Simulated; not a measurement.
**PtSeS monolayer, Janus: modes against uniaxial strain along the armchair direction, normal to a, with the width clamped**

Aim: how do the optical modes of PtSeS monolayer, Janus shift and split under this strain?

Program: an electronic-structure code. Level of theory: DFT PBEsol, scalar-relativistic, plane waves, PAW; PAW set soft_1. Results are calculated unless marked as measured.

## (1) The starting structure

The cell holds 3 atoms: 1 Pt, 1 S and 1 Se. Cell: a = 3.650 Å, b = 3.650 Å, c = 30.000 Å, α = 90.0°, β = 90.0°, γ = 120.0°. Vacuum lies along c. The height across the vacuum is the one that the program set for its solve, not the one typed.

## (2) A rough relaxation first

A rough relaxation comes first, because large forces or stress need no tight tolerances yet. The program lengthens the typed cell of 20.0 Å along the normal to 30.0 Å, as its cut-off of the electrostatics needs, and moves no atom.

Contents of input.yaml:

```yaml
crystal:
  lattice:
    - [3.65, 0.0, 0.0]
    - [-1.825, 3.16099, 0.0]
    - [0.0, 0.0, 20.0]
  atoms:
    - { symbol: Pt, position: [0.0, 0.0, 0.5] }
    - { symbol: S, position: [0.333333, 0.666667, 0.575] }
    - { symbol: Se, position: [0.666667, 0.333333, 0.42] }
  periodic: [true, true, false]
kpoints:
  mp_grid: { grid: [6, 6, 1] }
hamiltonian:
  xc: pbesol
  pseudopotentials: { kind: paw, paw: { folder: soft_1 }, xc_functional: pbe }
scf:
  occupations: { method: gaussian, width: 0.1 }
output:
  forces: true
  stress: true
  eigenvalues: true
relax:
  adjacent_minimum: "off"
  f_tol: 0.05
  max_steps: 80
  cell: { stress_2d_tol: 0.02 }
```

Command:

```bash
$ dft run input.yaml --threads 4 --pin off --max-ram 16384MiB --backend cpu --events-out ev --progress --plain --runs-dir out
```

Numbers of over 12 decimals in the logs are rounded to 6 here.

The program printed:

```text
[...]
F+E_penalty+E_count = -18695.60071576 eV   max|allowed force component| = 2.587e-3 eV/Å   (the final SCF, on the basis selected at the relaxed cell)
  cell:  # Å, volume = 340.0218 Å³
    - [3.617658, 0.0, 0]
    - [-1.808829, 3.132983, 0]
    - [0, 0, 30.0]
  atoms:
    - { symbol: Pt, position: [1.0990821342180623e-19, 0, 0.333695] }
    - { symbol: S, position: [0.333333, 0.666667, 0.373387] }
    - { symbol: Se, position: [0.666667, 0.333333, 0.289585] }
[key lines of the parts left out:]
SCF converged after 10 iterations
Free energy (F): -18695.600716 eV
Fermi energy:    -5.148018 eV
P = ½ c Tr σ = -0.0003 N/m
```

Run time: 11 s. Hardware: 4 threads of Arm Neoverse V2, shared host; peak memory 0.64 GiB; 41 s of CPU time.

Relaxation path:

```tsv
step	energy less that of the first step (eV)	largest force component (eV/Å)	volume (Å³)
1	0.0000	2.9513	346.13
2	-0.8820	1.2604	341.22
3	-0.9750	0.5872	336.75
4	-1.0005	0.0574	340.18
5	-1.0008	0.0026	340.02
6*	-1.0005	0.0026	340.02
```

Relaxation steps marked * repeat the geometry before them on a plane-wave basis chosen anew for their cell, so energy and pressure can jump there.

Forces are held to the 6 operations that the run works with; a distortion that breaks them can't arise in this run.

```tsv
cell as run	before	after	change
a (Å)	3.650	3.618	-0.9 %
b (Å)	3.650	3.618	-0.9 %
```

The atoms that moved most (Å, along periodic axes as changes of fractional coordinates times the final cell, across vacuum about the mean position):

```tsv
atom	dx	dy	dz	length
S2	0.000	0.000	-0.298	0.298
Se3	0.000	0.000	0.288	0.288
Pt1	0.000	0.000	0.011	0.011
```

The relaxed structure:

```xyz
3
Lattice="3.6177 0.0000 0.0000 -1.8088 3.1330 0.0000 0.0000 0.0000 30.0000" Properties=species:S:1:pos:R:3
Pt    0.0000    0.0000   10.0108
S     0.0000    2.0887   11.2016
Se    1.8088    1.0443    8.6875
```

A gap read on the k-mesh alone can miss the band edges.

Numbers from this step:

* gap on the k-mesh: 1.692 eV
* area per atom: 3.778 Å²

The relaxation ends with a largest force component of 0.0026 eV/Å.

## (3) Bringing the structure to rest

Harmonic phonons are second derivatives at a point where the forces vanish, and they are wanted at zero stress, so atoms and cell are relaxed first.

Contents of input.yaml:

```yaml
crystal:
  lattice:
    - [3.617657544, 0.0, 0.0]
    - [-1.808828772, 3.1329833353, 0.0]
    - [0.0, 0.0, 30.0]
  atoms:
    - { symbol: Pt, position: [0.0, 0.0, 0.3336946705] }
    - { symbol: S, position: [0.3333333333, 0.6666666667, 0.3733870148] }
    - { symbol: Se, position: [0.6666666667, 0.3333333333, 0.2895849814] }
  periodic: [true, true, false]
kpoints:
  mp_grid: { grid: [9, 9, 1] }
hamiltonian:
  xc: pbesol
  pseudopotentials: { kind: paw, paw: { folder: soft_1 }, xc_functional: pbe }
scf:
  occupations: { method: gaussian, width: 0.02 }
output:
  forces: true
  stress: true
  eigenvalues: true
  write_density: true
  write_potential: true
  elf: true
  volumetric_format: npy
relax:
  adjacent_minimum: "off"
  f_tol: 0.005
  max_steps: 80
  cell: { stress_2d_tol: 0.02 }
```

The program printed:

```text
[...]
Crystal: 3 atoms, lattice volume = 340.022 Å³
Basis set: ecut = 420 eV, 6581 PW (Γ), exchange–correlation on 50×50×432 points (8 copies of the dense FFT grid, shifted against one another)
Bands: 24, of which v1, the nominal top of the filled ones, is band 20 counted from 1 (19 counted from 0)
Symmetry: 6 space group operations
[...]
k-points: 12 of 81 (time reversal used)
[...]
SCF iter   1: F=—  HF=-18696.725228 eV  |F-HF|=—  |Δ(HF+E_count)|=         —  Δρ=3.78e-2  dr2=5.72e0  ethr=3.10e-3  ⟨swp⟩=16.5  Hψ=2376  notcnv=0
[...]
SCF iter  10: F=-18695.600397 eV  HF=-18695.600397 eV  |F-HF|=4.57e-8  |Δ(HF+E_count)|=   5.88e-7  Δρ=3.35e-6  dr2=7.96e-8  ethr=2.50e-10  ⟨swp⟩=20.5  Hψ=3581  notcnv=0
SCF 1 converged in 10 iterations: F = -18695.600397 eV  dr2 = 7.96e-8
[...]
relax step   1: F+E_penalty+E_count = -18695.60039665 eV  Δ(F+E_penalty+E_count) = +0.000e0 eV  max|allowed force component| = 1.387e-2 eV/Å  Δτ_max = 0.0000 Å  P = -0.017 N/m  Ω = 340.022 Å³  fix = [c, alpha, beta]  reactions: c -0.000 N/m  (10 SCF iters, dr2 threshold 1.00e-7 eV, accepted)
Crystal: 3 atoms, lattice volume = 339.725 Å³
Basis set: ecut = 420 eV, 6569 PW (Γ), exchange–correlation on 50×50×432 points (8 copies of the dense FFT grid, shifted against one another)
[...]
SCF iter   8: F=-18695.600431 eV  HF=-18695.600431 eV  |F-HF|=4.51e-10  |Δ(HF+E_count)|=  2.55e-11  Δρ=3.03e-7  dr2=5.51e-10  ethr=3.01e-11  ⟨swp⟩=15.6  Hψ=2581  notcnv=0
SCF 2 converged in 8 iterations: F = -18695.600431 eV  dr2 = 5.51e-10
relax step   2: F+E_penalty+E_count = -18695.60043059 eV  Δ(F+E_penalty+E_count) = -3.393e-5 eV  max|allowed force component| = 7.925e-3 eV/Å  Δτ_max = 0.0025 Å  P = -0.026 N/m  Ω = 339.725 Å³  energy of the carried Pulay correction = +1.364e-5 eV  fix = [c, alpha, beta]  reactions: c -0.000 N/m  (8 SCF iters, dr2 threshold 1.20e-8 eV, accepted)
Crystal: 3 atoms, lattice volume = 339.722 Å³
[...]
SCF iter   5: F=-18695.600435 eV  HF=-18695.600435 eV  |F-HF|=9.28e-10  |Δ(HF+E_count)|=   3.09e-9  Δρ=1.16e-6  dr2=3.73e-9  ethr=9.81e-12  ⟨swp⟩=12.8  Hψ=2784  notcnv=0
SCF 3 converged in 5 iterations: F = -18695.600435 eV  dr2 = 3.73e-9
relax step   3: F+E_penalty+E_count = -18695.60043521 eV  Δ(F+E_penalty+E_count) = -4.626e-6 eV  max|allowed force component| = 6.960e-4 eV/Å  Δτ_max = 0.0006 Å  P = -0.004 N/m  Ω = 339.722 Å³  energy of the carried Pulay correction = +1.377e-5 eV  fix = [c, alpha, beta]  reactions: c -0.000 N/m  (5 SCF iters, dr2 threshold 3.93e-9 eV, accepted)
[...]
SCF iter   9: F=-18695.600419 eV  HF=-18695.600419 eV  |F-HF|=9.46e-11  |Δ(HF+E_count)|=  2.91e-11  Δρ=1.38e-8  dr2=3.92e-13  ethr=1.00e-12  ⟨swp⟩=8.8  Hψ=1864  notcnv=0
SCF 4 converged in 9 iterations: F = -18695.600419 eV  dr2 = 3.92e-13
relax step   4: F+E_penalty+E_count = -18695.60041875 eV  Δ(F+E_penalty+E_count) = +1.646e-5 eV  max|allowed force component| = 7.109e-4 eV/Å  Δτ_max = 0.0000 Å  P = -0.004 N/m  Ω = 339.722 Å³  fix = [c, alpha, beta]  reactions: c -0.000 N/m  stress off target by 4.42e-3 N/m on what of the cell is left free  SCF on the basis re-selected at this cell (its energy is not comparable with the rows above)  (9 SCF iters)
[...]
WARN: The output density's exchange-correlation potential varies sharply where the density is thin. Do not read a vacuum level from v_tot or v_xc, or from such a field of the output density. On a cell that repeats whose density bears no net charge and no dipole along the vacuum's axis use v_es (v_loc + v_h of the components); under efield.dipole_correction with no amplitude use v_es + v_field, which holds any externa [...]
SCF converged after 9 iterations
Free energy (F): -18695.600419 eV
[...]
Internal energy: -18695.600419 eV  (E = F + TS)
E sigma→0 (E₀):  -18695.600419 eV
Fermi energy:    -5.219311 eV
[...]
--- Forces (eV/Å), atoms counted from 1 ---
  atom   1  Pt    -0.00000000     0.00000000    -0.00031193
  atom   2  S     -0.00000000     0.00000000    -0.00039873
  atom   3  Se     0.00000000    -0.00000000     0.00071103
  max |Σ_I F_I| component: 3.76e-7 eV/Å
--- 2D stress c σ (N/m, compression-positive) ---
       -0.004418      -0.000000      -0.000000
       -0.000000      -0.004418      -0.000000
       -0.000000      -0.000000      -0.000000
  P = ½ c Tr σ = -0.0044 N/m
--- Band table (eV; the first three rows and the last of 12) ---
  k-point 0: bands = [... 16 lower, -7.1947, -6.5941, -6.1457, -6.1457, -2.8255, -2.8255, -1.1476, -0.4200]
  k-point 1: bands = [... 16 lower, -7.5910, -6.5389, -6.1200, -6.0151, -3.6171, -3.0315, -0.8011, -0.0248]
  k-point 2: bands = [... 16 lower, -8.1470, -6.4731, -6.2973, -6.0805, -4.4620, -3.2742, -0.1581, 0.1588]
  k-point 11: bands = [... 16 lower, -8.7661, -8.2346, -7.0404, -6.7608, -4.3034, -3.7922, 0.4731, 2.4641]
--- Relaxed structure (3 steps of the walk, 3 accepted, 1 SCFs on fresh bases) ---
[...]
cell:  # Å, volume = 339.7223 Å³
    - [3.616064, 0.0, 0]
    - [-1.808032, 3.131603, 0]
    - [0, 0, 30.0]
  atoms:
    - { symbol: Pt, position: [0, 0, 0.333708] }
    - { symbol: S, position: [0.333333, 0.666667, 0.373438] }
    - { symbol: Se, position: [0.666667, 0.333333, 0.289521] }
```

The job ended after 12 s (4 threads; peak memory 0.66 GiB; 46 s of CPU time).

Little changed from the start: no atom moved by 0.005 Å and no cell edge by 0.1 %.

This step gave:

| Quantity | Value |
| --- | --- |
| gap on the k-mesh | 1.515 eV |
| area per atom | 3.775 Å² |

Valence density in the ac plane at fractional y = 0.333, with atoms of Se within 0.2 Å of it. It is the smooth field of the valence electrons, not physical close to the nuclei.

Values in e/Å³, 24 rows by 14 columns, each cell a mean:
```
 0  0  0  0  0  0  0  0  0  0  0  0  0  0
 0  0  0  0  0  0  0  0  0  0  0  0  0  0
 0  0  0  0  0  0  0  0  0  0  0  0  0  0
 0  0  0  0  0  0  0  0  0  0  0  0  0  0
 0  0  0  0  0  0  0  0  0  0  0  0  0  0
 0  0  0  0  0  0  0  0  0  0  0  0  0  0
 0  0  0  0  0  0  0  0  0  0  0  0  0  0
 0  0  0  0  0  0  0  0  0  0  0  0  0  0
 0  0  0  0  0  0  0  0  0  0  0  0  0  0
 0  0  0  0  0  0  0  0  0  0  0  0  0  0
 0  0  0  0  0  0  0  0  0  0  0  0  0  0
 0  0  0  0  0  0  0  0  0  0  0  0  0  0
 0  0  0  0  0  0  0  0  0  0  0  0  0  0
 0  0  0  0  0  0  0  0  0  0  0  0  0  0
 0  0  0  0  0  0  0  0  0  0  0  0  0  0
 0  1  1  1  0  0  0  0  0  0  0  0  0  0
 0  0  0  0  0  0  1  1  6 13  9  2  1  0
 0  0  0  0  0  0  0  1  5 10  8  2  1  0
 0  0  0  0  0  0  0  0  0  0  0  0  0  0
 0  0  0  0  0  0  0  0  0  0  0  0  0  0
 0  0  0  0  0  0  0  0  0  0  0  0  0  0
 0  0  0  0  0  0  0  0  0  0  0  0  0  0
 0  0  0  0  0  0  0  0  0  0  0  0  0  0
 0  0  0  0  0  0  0  0  0  0  0  0  0  0
```
Columns run along a (3.6 Å), rows up along c (30.0 Å). Atoms in or near the plane, at fractional coordinates: Se at (0.67, 0.29).

ELF in the ac plane at fractional y = 0.333, with atoms of Se within 0.2 Å of it. It is the smooth field of the valence electrons, not physical close to the nuclei.

Values, 24 rows by 14 columns, each cell a mean:
```
0.00 0.00 0.00 0.00 0.00 0.00 0.00 0.00 0.00 0.00 0.00 0.00 0.00 0.00
0.00 0.00 0.00 0.00 0.00 0.00 0.00 0.00 0.00 0.00 0.00 0.00 0.00 0.00
0.00 0.00 0.00 0.00 0.00 0.00 0.00 0.00 0.00 0.00 0.00 0.00 0.00 0.00
0.00 0.00 0.00 0.00 0.00 0.00 0.00 0.00 0.00 0.00 0.00 0.00 0.00 0.00
0.00 0.00 0.00 0.00 0.00 0.00 0.00 0.00 0.00 0.00 0.00 0.00 0.00 0.00
0.00 0.00 0.00 0.00 0.00 0.00 0.00 0.00 0.00 0.00 0.00 0.00 0.00 0.00
0.00 0.00 0.00 0.00 0.00 0.00 0.00 0.00 0.00 0.00 0.00 0.00 0.00 0.00
0.00 0.00 0.00 0.00 0.00 0.00 0.00 0.00 0.00 0.00 0.00 0.00 0.00 0.00
0.00 0.00 0.00 0.00 0.00 0.00 0.00 0.00 0.00 0.00 0.00 0.00 0.00 0.00
0.00 0.00 0.00 0.00 0.00 0.00 0.00 0.00 0.00 0.00 0.00 0.00 0.00 0.00
0.00 0.00 0.00 0.00 0.00 0.00 0.00 0.00 0.00 0.00 0.00 0.00 0.00 0.00
0.00 0.00 0.00 0.00 0.00 0.00 0.00 0.00 0.00 0.00 0.00 0.00 0.00 0.00
0.00 0.01 0.01 0.01 0.00 0.00 0.00 0.00 0.00 0.00 0.00 0.00 0.00 0.00
0.12 0.18 0.21 0.19 0.15 0.08 0.03 0.01 0.00 0.00 0.00 0.01 0.02 0.05
0.49 0.61 0.66 0.64 0.54 0.38 0.19 0.07 0.02 0.01 0.01 0.04 0.12 0.28
0.37 0.43 0.46 0.45 0.40 0.31 0.21 0.14 0.11 0.10 0.10 0.12 0.18 0.26
0.38 0.29 0.27 0.27 0.34 0.49 0.61 0.61 0.49 0.40 0.44 0.58 0.63 0.55
0.44 0.17 0.07 0.11 0.32 0.62 0.77 0.79 0.72 0.67 0.69 0.77 0.79 0.71
0.10 0.03 0.01 0.02 0.06 0.20 0.38 0.50 0.58 0.60 0.59 0.53 0.43 0.28
0.00 0.00 0.00 0.00 0.00 0.01 0.02 0.03 0.05 0.05 0.05 0.04 0.02 0.01
0.00 0.00 0.00 0.00 0.00 0.00 0.00 0.00 0.00 0.00 0.00 0.00 0.00 0.00
0.00 0.00 0.00 0.00 0.00 0.00 0.00 0.00 0.00 0.00 0.00 0.00 0.00 0.00
0.00 0.00 0.00 0.00 0.00 0.00 0.00 0.00 0.00 0.00 0.00 0.00 0.00 0.00
0.00 0.00 0.00 0.00 0.00 0.00 0.00 0.00 0.00 0.00 0.00 0.00 0.00 0.00
```
Columns run along a (3.6 Å), rows up along c (30.0 Å). Atoms in or near the plane, at fractional coordinates: Se at (0.67, 0.29).

Electrostatic potential energy in the ac plane at fractional y = 0.333, with atoms of Se within 0.2 Å of it. With pseudopotentials it is smooth inside the atoms' cores, unlike the true potential.

Ten even steps from '_' (-11 eV) to '@' (0 eV), each cell a mean:
```
@@@@@@@@@@@@@@@@@@@@@@@@@@@@
@@@@@@@@@@@@@@@@@@@@@@@@@@@@
@@@@@@@@@@@@@@@@@@@@@@@@@@@@
@@@@@@@@@@@@@@@@@@@@@@@@@@@@
@@@@@@@@@@@@@@@@@@@@@@@@@@@@
@@@@@@@@@@@@@@@@@@@@@@@@@@@@
@@@@@@@@@@@@@@@@@@@@@@@@@@@@
@@@@@@@@@@@@@@@@@@@@@@@@@@@@
@@@@@@@@@@@@@@@@@@@@@@@@@@@@
@@@@@@@@@@@@@@@@@@@@@@@@@@@@
@@@@@@@@@@@@@@@@@@@@@@@@@@@@
@@@@@@@@@@@@@@@@@@@@@@@@@@@@
@@@@@@@@@@@@@@@@@@@@@@@@@@@@
@@@@@@@@@@@@@@@@@@@@@@@@@@@@
****++++**##%%%%%%@@@@%%%%##
::______::==**##########**++
----------::____::--::____..
**##%%%%##==::..::--::__..--
@@@@@@@@@@@@%%%%%%%%%%%%%%@@
@@@@@@@@@@@@@@@@@@@@@@@@@@@@
@@@@@@@@@@@@@@@@@@@@@@@@@@@@
@@@@@@@@@@@@@@@@@@@@@@@@@@@@
@@@@@@@@@@@@@@@@@@@@@@@@@@@@
@@@@@@@@@@@@@@@@@@@@@@@@@@@@
```
Columns run along a (3.6 Å; values clipped at the 3rd and 97th percentile), rows up along c (30.0 Å). Atoms in or near the plane, at fractional coordinates: Se at (0.67, 0.29).

## (4) Tight relaxation

Phonons need small forces and stress, so the relaxation is finished with tight tolerances on 9×9×1 k points.

input.yaml, the sections that differ from step 3:

```yaml
crystal:
  lattice:
    - [3.6160635727, 0.0, 0.0]
    - [-1.8080317863, 3.1316029157, 0.0]
    - [0.0, 0.0, 30.0]
  atoms:
    - { symbol: Pt, position: [0.0, 0.0, 0.3337084217] }
    - { symbol: S, position: [0.3333333333, 0.6666666667, 0.3734376952] }
    - { symbol: Se, position: [0.6666666667, 0.3333333333, 0.2895205498] }
  periodic: [true, true, false]
scf:
  occupations: { method: fixed }
relax:
  adjacent_minimum: "off"
  f_tol: 0.001
  max_steps: 60
  cell: { stress_2d_tol: 0.002 }
# kpoints, hamiltonian, output: as in step 3
```

The program printed:

```text
[...]
Crystal: 3 atoms, lattice volume = 339.722 Å³
Basis set: ecut = 420 eV, 6569 PW (Γ), exchange–correlation on 50×50×432 points (8 copies of the dense FFT grid, shifted against one another)
Bands: 24, of which v1, the nominal top of the filled ones, is band 20 counted from 1 (19 counted from 0)
Symmetry: 6 space group operations
[...]
k-points: 12 of 81 (time reversal used)
[...]
--- Relaxed structure (2 steps of the walk, 2 accepted, 1 SCFs on fresh bases) ---
[...]
cell:  # Å, volume = 339.7069 Å³
    - [3.615982, -2.886696136640593e-11, 0]
    - [-1.807991, 3.131532, 0]
    - [0, 0, 30.0]
  atoms:
    - { symbol: Pt, position: [0, 0, 0.333708] }
    - { symbol: S, position: [0.333333, 0.666667, 0.373438] }
    - { symbol: Se, position: [0.666667, 0.333333, 0.289521] }
[key lines of the parts left out:]
SCF converged after 11 iterations
Free energy (F): -18695.600418 eV
Fermi energy:    -5.976648 eV
P = ½ c Tr σ = 0.0004 N/m
```

Wall time 9.7 s (4 threads); peak memory 0.65 GiB; 36 s of CPU time.

Little changed from the start: no atom moved by 0.005 Å and no cell edge by 0.1 %.

ELF in the ac plane at fractional y = 0.000, with atoms of Pt within 0.2 Å of it. It is the smooth field of the valence electrons, not physical close to the nuclei.

Ten even steps from '0' (0.00) to '9' (0.67), each cell a mean:
```
00000000000000
00000000000000
00000000000000
00000000000000
00000000000000
00000000000000
00000000000000
00000000000000
00000000000000
00000000000000
00000000000000
00000000000000
00000000000000
00001233210000
11135799974211
87654555554567
76555666665567
11136899975211
00001233321000
00000000000000
00000000000000
00000000000000
00000000000000
00000000000000
```
Columns run along a (3.6 Å), rows up along c (30.0 Å). Atoms in or near the plane, at fractional coordinates: Pt at (0.00, 0.33).

Valence density in the ac plane at fractional y = 0.000, with atoms of Pt within 0.2 Å of it. It is the smooth field of the valence electrons, not physical close to the nuclei.

Values in units of 1e0 e/Å³, 24 rows by 14 columns, each cell a mean:
```
0.0 0.0 0.0 0.0 0.0 0.0 0.0 0.0 0.0 0.0 0.0 0.0 0.0 0.0
0.0 0.0 0.0 0.0 0.0 0.0 0.0 0.0 0.0 0.0 0.0 0.0 0.0 0.0
0.0 0.0 0.0 0.0 0.0 0.0 0.0 0.0 0.0 0.0 0.0 0.0 0.0 0.0
0.0 0.0 0.0 0.0 0.0 0.0 0.0 0.0 0.0 0.0 0.0 0.0 0.0 0.0
0.0 0.0 0.0 0.0 0.0 0.0 0.0 0.0 0.0 0.0 0.0 0.0 0.0 0.0
0.0 0.0 0.0 0.0 0.0 0.0 0.0 0.0 0.0 0.0 0.0 0.0 0.0 0.0
0.0 0.0 0.0 0.0 0.0 0.0 0.0 0.0 0.0 0.0 0.0 0.0 0.0 0.0
0.0 0.0 0.0 0.0 0.0 0.0 0.0 0.0 0.0 0.0 0.0 0.0 0.0 0.0
0.0 0.0 0.0 0.0 0.0 0.0 0.0 0.0 0.0 0.0 0.0 0.0 0.0 0.0
0.0 0.0 0.0 0.0 0.0 0.0 0.0 0.0 0.0 0.0 0.0 0.0 0.0 0.0
0.0 0.0 0.0 0.0 0.0 0.0 0.0 0.0 0.0 0.0 0.0 0.0 0.0 0.0
0.0 0.0 0.0 0.0 0.0 0.0 0.0 0.0 0.0 0.0 0.0 0.0 0.0 0.0
0.0 0.0 0.0 0.0 0.0 0.0 0.0 0.0 0.0 0.0 0.0 0.0 0.0 0.0
0.0 0.0 0.0 0.0 0.0 0.0 0.0 0.0 0.0 0.0 0.0 0.0 0.0 0.0
0.1 0.1 0.1 0.1 0.1 0.2 0.2 0.2 0.2 0.2 0.1 0.1 0.1 0.1
6.4 5.3 3.2 1.1 0.5 0.3 0.3 0.3 0.3 0.4 0.6 1.7 3.7 5.7
4.4 3.6 2.1 0.8 0.4 0.3 0.3 0.3 0.3 0.4 0.5 1.1 2.5 3.9
0.1 0.1 0.1 0.1 0.1 0.2 0.2 0.2 0.2 0.2 0.1 0.1 0.1 0.1
0.0 0.0 0.0 0.0 0.0 0.0 0.0 0.0 0.0 0.0 0.0 0.0 0.0 0.0
0.0 0.0 0.0 0.0 0.0 0.0 0.0 0.0 0.0 0.0 0.0 0.0 0.0 0.0
0.0 0.0 0.0 0.0 0.0 0.0 0.0 0.0 0.0 0.0 0.0 0.0 0.0 0.0
0.0 0.0 0.0 0.0 0.0 0.0 0.0 0.0 0.0 0.0 0.0 0.0 0.0 0.0
0.0 0.0 0.0 0.0 0.0 0.0 0.0 0.0 0.0 0.0 0.0 0.0 0.0 0.0
0.0 0.0 0.0 0.0 0.0 0.0 0.0 0.0 0.0 0.0 0.0 0.0 0.0 0.0
```
Columns run along a (3.6 Å), rows up along c (30.0 Å). Atoms in or near the plane, at fractional coordinates: Pt at (0.00, 0.33).

Electrostatic potential energy in the ac plane at fractional y = 0.000, with atoms of Pt within 0.2 Å of it. With pseudopotentials it is smooth inside the atoms' cores, unlike the true potential.

Ten even steps from '_' (-16 eV) to '@' (0 eV), each cell a mean:
```
@@@@@@@@@@@@@@@@@@@@@@@@@@@@
@@@@@@@@@@@@@@@@@@@@@@@@@@@@
@@@@@@@@@@@@@@@@@@@@@@@@@@@@
@@@@@@@@@@@@@@@@@@@@@@@@@@@@
@@@@@@@@@@@@@@@@@@@@@@@@@@@@
@@@@@@@@@@@@@@@@@@@@@@@@@@@@
@@@@@@@@@@@@@@@@@@@@@@@@@@@@
@@@@@@@@@@@@@@@@@@@@@@@@@@@@
@@@@@@@@@@@@@@@@@@@@@@@@@@@@
@@@@@@@@@@@@@@@@@@@@@@@@@@@@
@@@@@@@@@@@@@@@@@@@@@@@@@@@@
@@@@@@@@@@@@@@@@@@@@@@@@@@@@
@@@@@@@@@@@@@@@@@@@@@@@@@@@@
@@@@@@@@@@@@@@@@@@@@@@@@@@@@
%%%%%%%%%%####**####%%%%%%%%
______..==********++--..____
......::==++++++++++==::....
%%%%%%%%####**++**####%%%%%%
@@@@@@@@@@@@@@@@@@@@@@@@@@@@
@@@@@@@@@@@@@@@@@@@@@@@@@@@@
@@@@@@@@@@@@@@@@@@@@@@@@@@@@
@@@@@@@@@@@@@@@@@@@@@@@@@@@@
@@@@@@@@@@@@@@@@@@@@@@@@@@@@
@@@@@@@@@@@@@@@@@@@@@@@@@@@@
```
Columns run along a (3.6 Å; values clipped at the 3rd and 97th percentile), rows up along c (30.0 Å). Atoms in or near the plane, at fractional coordinates: Pt at (0.00, 0.33).

The largest force component left is 0.41 meV/Å, within the tolerances set.

(Part 1 of 2 ends here.)

[Logs are printed without paths, hosts, clocks, repeated set-up lines and the standing remarks that a program may print on its own settings, such as how far it seeks lower states.]

[Hosts, paths, dates, database ids (printed as entryN), source tags and the programs' standing remarks are cut or masked in the printed files.]
